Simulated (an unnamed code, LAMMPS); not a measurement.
# Mg2+ triflate in dimethyl carbonate and dimethoxyethane at 300 K (230 atoms): a short ab initio trajectory, part 2 of 3

Wanted: a short trajectory of Mg2+ triflate in dimethyl carbonate and dimethoxyethane at 300 K (230 atoms) with its pair distributions.

unnamed code; Kohn-Sham DFT, PBE+D3(BJ), PAW (set soft_2), plane waves.

The cell: 53 C, 47 O, 112 H, 4 S, 12 F and 2 Mg. The network of contacts between molecules at the start is that of the classical potential that made the cell. The density was typed from a rule of thumb and may lie off the real one at this temperature. Sampling is at Γ alone, for a cell whose shortest periodic width is 14 Å.

So far. Step 3 (Single point at the start): The r.m.s. force component of 0.96 eV/Å sets the starting point.

## Step 4: Dynamics at 300 K

A Nosé–Hoover thermostat steers the temperature while disturbing the dynamics little. The time step is 0.5 fs, short enough for the stretching of bonds to hydrogen.

Input file input.yaml:

```yaml
crystal:
  lattice:
    - [13.94215, 0.0, 0.0]
    - [0.0, 13.94215, 0.0]
    - [0.0, 0.0, 13.94215]
  atoms:
    [... the 230 atom lines of step 3 ...]
kpoints:
  mp_grid: { grid: [1, 1, 1] }
hamiltonian:
  xc: pbe
  dispersion: d3bj
scf:
  occupations: { method: fixed }
output:
  forces: true
md:
  timestep: 0.5
  n_steps: 100
  ensemble: nvt_nose_hoover
  temperature: 300
  initial_velocities: maxwell_boltzmann
  seed: 4748
```

Run with:

```
$ dft run input.yaml --threads 4 --pin off --max-ram 8192MiB --backend cpu --events-out ev --progress --plain --runs-dir out
```

Numbers of over 12 decimals in the logs are rounded to 6 here.

Output:

```text
Warning: md: disabling space-group detection — thermal motion breaks the input geometry's symmetry, so no spatial operation reduces the k-mesh or symmetrises the density; time reversal is kept, so that k and −k are solved as one point where they differ and the mesh holds both, and exact exchange and, on two spinor components, a DFT+U term hold to it where the run has them: [...]
[...]
Crystal: 230 atoms, lattice volume = 2710.125 Å³
Basis set: ecut = 420 eV, 52923 PW (Γ), exchange–correlation on 192×192×192 points (8 copies of the dense FFT grid, shifted against one another)
Bands: 597, of which v1, the nominal top of the filled ones, is band 367 counted from 1 (366 counted from 0)
Symmetry: 1 space group operations
k-points: 1
[...]
SCF iter   1: F=—  HF=-58889.972637 eV  |F-HF|=—  |Δ(HF+E_count)|=         —  Δρ=5.00e-3  dr2=9.33e-1  ethr=1.77e-3  ⟨swp⟩=4.0  Hψ=1974  notcnv=0  defer=227
[...]
SCF iter  11: F=-58889.711683 eV  HF=-58889.711683 eV  |F-HF|=2.62e-8  |Δ(HF+E_count)|=   8.09e-9  Δρ=1.29e-6  dr2=4.19e-8  ethr=1.36e-11  ⟨swp⟩=4.0  Hψ=1558  notcnv=0
SCF 1 converged in 11 iterations: F = -58889.711683 eV  dr2 = 4.19e-8
[...]
md step     0: t =     0.00 fs  T =   300.0 K  F+E_penalty+E_count = -58889.71168273 eV  E_kin = 8.880162 eV  conserved = -58880.83152080 eV  (11 SCF iters)
[... from here on, the SCF cycles and remarks between the steps are left out ...]
md step     1: t =     0.50 fs  T =   307.2 K  F+E_penalty+E_count = -58889.92789415 eV  E_kin = 9.092545 eV  conserved = -58880.83534795 eV  (9 SCF iters)
md step     2: t =     1.00 fs  T =   317.3 K  F+E_penalty+E_count = -58890.23258479 eV  E_kin = 9.392766 eV  conserved = -58880.83980481 eV  (9 SCF iters)
md step     3: t =     1.50 fs  T =   328.0 K  F+E_penalty+E_count = -58890.55261743 eV  E_kin = 9.709303 eV  conserved = -58880.84325831 eV  (9 SCF iters)
md step     4: t =     2.00 fs  T =   337.3 K  F+E_penalty+E_count = -58890.82971046 eV  E_kin = 9.984807 eV  conserved = -58880.84475991 eV  (9 SCF iters)
md step     5: t =     2.50 fs  T =   344.3 K  F+E_penalty+E_count = -58891.03583655 eV  E_kin = 10.191252 eV  conserved = -58880.84428802 eV  (5 SCF iters)
md step     6: t =     3.00 fs  T =   349.0 K  F+E_penalty+E_count = -58891.17453253 eV  E_kin = 10.331536 eV  conserved = -58880.84246942 eV  (4 SCF iters)
md step     7: t =     3.50 fs  T =   352.4 K  F+E_penalty+E_count = -58891.27190947 eV  E_kin = 10.430956 eV  conserved = -58880.84010873 eV  (4 SCF iters)
md step     8: t =     4.00 fs  T =   355.6 K  F+E_penalty+E_count = -58891.36411405 eV  E_kin = 10.524956 eV  conserved = -58880.83790070 eV  (4 SCF iters)
md step     9: t =     4.50 fs  T =   359.7 K  F+E_penalty+E_count = -58891.48586217 eV  E_kin = 10.647679 eV  conserved = -58880.83641061 eV  (4 SCF iters)
md step    10: t =     5.00 fs  T =   365.6 K  F+E_penalty+E_count = -58891.66090534 eV  E_kin = 10.822360 eV  conserved = -58880.83614392 eV  (9 SCF iters)
md step    11: t =     5.50 fs  T =   373.4 K  F+E_penalty+E_count = -58891.89383612 eV  E_kin = 11.053202 eV  conserved = -58880.83747079 eV  (5 SCF iters)
md step    12: t =     6.00 fs  T =   382.4 K  F+E_penalty+E_count = -58892.16461551 eV  E_kin = 11.320191 eV  conserved = -58880.84034395 eV  (4 SCF iters)
md step    13: t =     6.50 fs  T =   391.2 K  F+E_penalty+E_count = -58892.42979420 eV  E_kin = 11.580535 eV  conserved = -58880.84408344 eV  (4 SCF iters)
md step    14: t =     7.00 fs  T =   397.9 K  F+E_penalty+E_count = -58892.63315647 eV  E_kin = 11.779099 eV  conserved = -58880.84758586 eV  (5 SCF iters)
md step    15: t =     7.50 fs  T =   400.8 K  F+E_penalty+E_count = -58892.72253458 eV  E_kin = 11.864682 eV  conserved = -58880.84987788 eV  (5 SCF iters)
md step    16: t =     8.00 fs  T =   398.8 K  F+E_penalty+E_count = -58892.66491516 eV  E_kin = 11.804816 eV  conserved = -58880.85042158 eV  (4 SCF iters)
md step    17: t =     8.50 fs  T =   391.7 K  F+E_penalty+E_count = -58892.45533802 eV  E_kin = 11.594893 eV  conserved = -58880.84889225 eV  (4 SCF iters)
md step    18: t =     9.00 fs  T =   380.5 K  F+E_penalty+E_count = -58892.12174537 eV  E_kin = 11.263020 eV  conserved = -58880.84516661 eV  (4 SCF iters)
md step    19: t =     9.50 fs  T =   367.2 K  F+E_penalty+E_count = -58891.72524072 eV  E_kin = 10.869600 eV  conserved = -58880.83999076 eV  (5 SCF iters)
md step    20: t =    10.00 fs  T =   354.5 K  F+E_penalty+E_count = -58891.34720834 eV  E_kin = 10.494194 eV  conserved = -58880.83522531 eV  (9 SCF iters)
md step    21: t =    10.50 fs  T =   344.9 K  F+E_penalty+E_count = -58891.06105047 eV  E_kin = 10.208309 eV  conserved = -58880.83278296 eV  (5 SCF iters)
md step    22: t =    11.00 fs  T =   339.5 K  F+E_penalty+E_count = -58890.90376024 eV  E_kin = 10.048275 eV  conserved = -58880.83332647 eV  (4 SCF iters)
md step    23: t =    11.50 fs  T =   338.0 K  F+E_penalty+E_count = -58890.86571630 eV  E_kin = 10.005227 eV  conserved = -58880.83608464 eV  (4 SCF iters)
[...]
md step    93: t =    46.50 fs  T =   333.0 K  F+E_penalty+E_count = -58891.10310485 eV  E_kin = 9.858025 eV  conserved = -58880.84281114 eV  (5 SCF iters)
md step    94: t =    47.00 fs  T =   331.9 K  F+E_penalty+E_count = -58891.07642068 eV  E_kin = 9.825282 eV  conserved = -58880.84107736 eV  (4 SCF iters)
md step    95: t =    47.50 fs  T =   330.8 K  F+E_penalty+E_count = -58891.04943060 eV  E_kin = 9.792645 eV  conserved = -58880.83891776 eV  (4 SCF iters)
md step    96: t =    48.00 fs  T =   330.8 K  F+E_penalty+E_count = -58891.05375154 eV  E_kin = 9.791025 eV  conserved = -58880.83702633 eV  (4 SCF iters)
md step    97: t =    48.50 fs  T =   332.7 K  F+E_penalty+E_count = -58891.11665761 eV  E_kin = 9.846882 eV  conserved = -58880.83618503 eV  (4 SCF iters)
md step    98: t =    49.00 fs  T =   336.8 K  F+E_penalty+E_count = -58891.24935555 eV  E_kin = 9.970933 eV  conserved = -58880.83682749 eV  (4 SCF iters)
md step    99: t =    49.50 fs  T =   343.0 K  F+E_penalty+E_count = -58891.44061857 eV  E_kin = 10.152069 eV  conserved = -58880.83878033 eV  (5 SCF iters)
md step   100: t =    50.00 fs  T =   350.0 K  F+E_penalty+E_count = -58891.65953917 eV  E_kin = 10.359987 eV  conserved = -58880.84139365 eV  (9 SCF iters)
SCF converged after 9 iterations
Free energy (F): -58891.659539 eV
[...]
Internal energy: -58891.659539 eV  (E = F + TS)
E sigma→0 (E₀):  -58891.659539 eV
Fermi energy:    -0.447634 eV
[...]
--- Forces (eV/Å), atoms counted from 1 ---
  atom   1  C      0.02705304     0.75614292     0.70279811
  atom   2  O     -0.51949680     0.88366478    -1.76738873
  atom   3  C      0.10351789    -1.74286486     1.55696956
  atom   4  C      1.40926091     2.05567567    -0.68266693
  atom   5  O     -0.17666851    -0.04179259     0.72406877
  atom   6  C      0.65290451     0.04597962     0.97615198
  atom   7  H     -0.26097508    -0.06001834    -0.50056714
  atom   8  H     -0.18113903    -0.85848390    -0.28734429
  atom   9  H      1.12745270     0.40620902     1.22869343
  atom  10  H     -0.80022871     0.05500672    -1.13886554
  atom  11  H      0.70514628    -0.03580076    -0.65855688
  atom  12  H     -1.31193064    -0.13361790    -0.03625739
  atom  13  H     -0.56104448    -1.10683845     1.45798836
  atom  14  H     -0.03164676     0.31172458    -1.29969744
[...]
atom 229  Mg     0.35809029    -0.04927670     0.02858266
  atom 230  Mg     0.29541782     0.34950455     0.38587932
  max |Σ_I F_I| component: 7.67e-5 eV/Å
--- MD trajectory: 100 steps, t = 0.0 → 50.0 fs ---
  final state: T = 350.0 K   F+E_penalty+E_count = -58891.65953917 eV   E_kin = 10.359987 eV
  conserved energy: peak-to-peak 1.890e-2 eV (8.218e-5 eV/atom) over 50.0 fs
```

Run time: 40 min. Hardware: 4 threads of Arm Neoverse V1, shared host; peak memory 3.8 GiB; 2.6 h of CPU time.

The program notes that it switched symmetry off.

Rows from the run:

| time (fs) | T (K) | potential (meV/atom) | conserved (meV/atom) |
| --- | --- | --- | --- |
| 0.0 | 300 | 0.0 | 0.00 |
| 3.5 | 352 | -6.8 | -0.04 |
| 6.5 | 391 | -11.8 | -0.05 |
| 10.0 | 355 | -7.1 | -0.02 |
| 13.5 | 340 | -5.4 | -0.05 |
| 16.5 | 341 | -5.5 | -0.01 |
| 20.0 | 378 | -10.5 | -0.06 |
| 23.5 | 369 | -9.4 | -0.06 |
| 26.5 | 340 | -5.8 | -0.02 |
| 30.0 | 341 | -6.1 | -0.06 |
| 33.5 | 329 | -4.7 | -0.02 |
| 36.5 | 355 | -8.2 | -0.04 |
| 40.0 | 365 | -9.7 | -0.06 |
| 43.5 | 331 | -5.5 | -0.02 |
| 46.5 | 333 | -6.0 | -0.05 |
| 50.0 | 350 | -8.5 | -0.04 |

Mean square displacement from the first frame to the last: C 0.070 Å², O 0.065 Å², H 0.27 Å², S 0.025 Å², F 0.065 Å², Mg 0.013 Å².

Mean square displacement against time lag:

| time lag (fs) | C (Å²) | F (Å²) | H (Å²) | Mg (Å²) | O (Å²) | S (Å²) |
| --- | --- | --- | --- | --- | --- | --- |
| 0.50 | 2.0e-5 | 1.2e-5 | 2.0e-4 | 3.6e-6 | 1.5e-5 | 1.0e-5 |
| 1.50 | 1.8e-4 | 1.1e-4 | 0.00173 | 3.2e-5 | 1.4e-4 | 9.1e-5 |
| 2.50 | 5.0e-4 | 3.1e-4 | 0.00460 | 8.8e-5 | 3.8e-4 | 2.5e-4 |
| 3.50 | 9.6e-4 | 6.0e-4 | 0.00851 | 1.7e-4 | 7.4e-4 | 4.9e-4 |
| 4.50 | 0.00156 | 9.9e-4 | 0.0131 | 2.7e-4 | 0.00122 | 7.9e-4 |
| 5.50 | 0.00226 | 0.00147 | 0.0179 | 4.0e-4 | 0.00180 | 0.00116 |
| 6.50 | 0.00307 | 0.00203 | 0.0227 | 5.5e-4 | 0.00248 | 0.00159 |
| 7.50 | 0.00396 | 0.00267 | 0.0274 | 7.1e-4 | 0.00324 | 0.00207 |
| 8.50 | 0.00491 | 0.00338 | 0.0320 | 9.0e-4 | 0.00408 | 0.00258 |
| 9.50 | 0.00592 | 0.00416 | 0.0366 | 0.00110 | 0.00499 | 0.00312 |
| 10.50 | 0.00698 | 0.00500 | 0.0411 | 0.00132 | 0.00595 | 0.00367 |
| 11.50 | 0.00806 | 0.00589 | 0.0456 | 0.00155 | 0.00696 | 0.00423 |
| 12.50 | 0.00917 | 0.00684 | 0.0500 | 0.00180 | 0.00800 | 0.00479 |
| 13.50 | 0.0103 | 0.00783 | 0.0542 | 0.00207 | 0.00907 | 0.00534 |
| 14.50 | 0.0114 | 0.00886 | 0.0579 | 0.00234 | 0.0102 | 0.00587 |
| 15.50 | 0.0125 | 0.00992 | 0.0610 | 0.00263 | 0.0113 | 0.00639 |
| 16.50 | 0.0136 | 0.0110 | 0.0634 | 0.00292 | 0.0124 | 0.00688 |
| 17.50 | 0.0147 | 0.0121 | 0.0650 | 0.00323 | 0.0135 | 0.00734 |
| 18.50 | 0.0158 | 0.0133 | 0.0662 | 0.00355 | 0.0146 | 0.00778 |
| 19.50 | 0.0169 | 0.0144 | 0.0673 | 0.00388 | 0.0157 | 0.00820 |
| 20.50 | 0.0180 | 0.0156 | 0.0685 | 0.00422 | 0.0169 | 0.00861 |
| 21.50 | 0.0191 | 0.0168 | 0.0705 | 0.00457 | 0.0181 | 0.00901 |
| 22.50 | 0.0203 | 0.0181 | 0.0733 | 0.00492 | 0.0192 | 0.00940 |
| 23.50 | 0.0215 | 0.0194 | 0.0770 | 0.00528 | 0.0204 | 0.00980 |
| 25.00 | 0.0235 | 0.0213 | 0.0845 | 0.00581 | 0.0223 | 0.0104 |

The drift taken off is the plain mean over atoms, not the centre of mass, so with hydrogen in the cell the heavy atoms' values at short lags are too large.

Over the second half of 50 fs the temperature averages 342 K with swings of 12 K r.m.s. The conserved energy stays within 0.082 meV/atom, peak to peak. From first frame to last H has the largest mean square displacement, 0.27 Å² at the end; the farthest move is 1.29 Å. The run spans 0.05 ps, too short for its means to be equilibrium values.

## Step 5: Local order late in the run

The g(r) is a mean over the second half.

Density 1.17 g/cm³, 11.78 Å³ an atom.

Mean of 14 frames. Pair distribution functions g(r), in bins of 0.2 Å:

| r (Å) | total | H-H | H-C | H-O | H-F | H-S | H-Mg |
| --- | --- | --- | --- | --- | --- | --- | --- |
| 1.00 | 1.84 | 0.00 | 8.20 | 0.00 | 0.00 | 0.00 | 0.00 |
| 1.20 | 2.14 | 0.00 | 8.56 | 0.00 | 0.00 | 0.00 | 0.00 |
| 1.40 | 1.52 | 0.00 | 0.00 | 0.00 | 0.00 | 0.00 | 0.00 |
| 1.60 | 0.28 | 0.37 | 0.00 | 0.00 | 0.00 | 0.00 | 0.00 |
| 1.80 | 1.18 | 4.75 | 0.00 | 0.02 | 0.00 | 0.00 | 0.00 |
| 2.00 | 0.80 | 0.28 | 0.20 | 3.15 | 0.00 | 0.00 | 0.00 |
| 2.20 | 1.05 | 0.46 | 0.86 | 2.23 | 0.38 | 0.00 | 0.00 |
| 2.40 | 0.79 | 0.83 | 0.23 | 0.70 | 0.66 | 0.00 | 0.00 |
| 2.60 | 0.90 | 1.06 | 1.02 | 0.82 | 0.75 | 0.00 | 0.00 |
| 2.80 | 0.80 | 0.83 | 0.98 | 1.02 | 0.85 | 0.04 | 0.12 |
| 3.00 | 0.74 | 0.86 | 0.73 | 0.82 | 0.72 | 0.62 | 1.38 |
| 3.20 | 0.84 | 0.89 | 1.07 | 0.72 | 0.92 | 0.59 | 1.79 |
| 3.40 | 0.84 | 0.84 | 1.07 | 0.74 | 0.65 | 1.18 | 2.36 |
| 3.60 | 0.90 | 0.94 | 0.89 | 0.87 | 0.79 | 1.21 | 1.52 |
| 3.80 | 1.04 | 0.96 | 0.96 | 1.13 | 0.88 | 0.97 | 1.48 |
| 4.00 | 1.11 | 1.13 | 1.14 | 1.14 | 1.20 | 0.96 | 3.81 |
| 4.20 | 1.06 | 1.08 | 1.04 | 1.16 | 0.82 | 1.06 | 1.60 |
| 4.40 | 1.08 | 1.03 | 1.14 | 1.10 | 0.90 | 1.39 | 0.18 |
| 4.60 | 1.08 | 1.10 | 1.04 | 1.06 | 0.97 | 1.73 | 0.17 |
| 4.80 | 1.09 | 1.02 | 1.23 | 1.07 | 0.96 | 1.00 | 0.30 |
| 5.00 | 1.10 | 0.97 | 1.09 | 1.20 | 0.95 | 1.21 | 0.56 |
| 5.20 | 1.10 | 1.00 | 1.15 | 1.19 | 1.21 | 1.15 | 0.46 |
| 5.40 | 1.00 | 0.98 | 1.00 | 1.00 | 1.17 | 0.99 | 0.64 |
| 5.60 | 1.02 | 1.05 | 1.05 | 0.98 | 0.92 | 0.78 | 0.86 |
| 5.80 | 1.02 | 1.03 | 0.99 | 1.02 | 0.86 | 0.95 | 1.04 |
| 6.00 | 0.98 | 0.99 | 0.91 | 0.89 | 0.97 | 1.22 | 0.78 |
| 6.20 | 0.94 | 0.99 | 0.89 | 0.94 | 0.92 | 0.78 | 1.44 |
| 6.40 | 0.96 | 0.97 | 0.95 | 0.95 | 0.93 | 1.29 | 1.19 |

(Part 2 of 3 ends here.)

[Logs are printed without paths, hosts, clocks, repeated set-up lines and the standing remarks that a program may print on its own settings, such as how far it seeks lower states.]

[Hosts, paths, dates, database ids (printed as entryN), source tags and the programs' standing remarks are cut or masked in the printed files.]
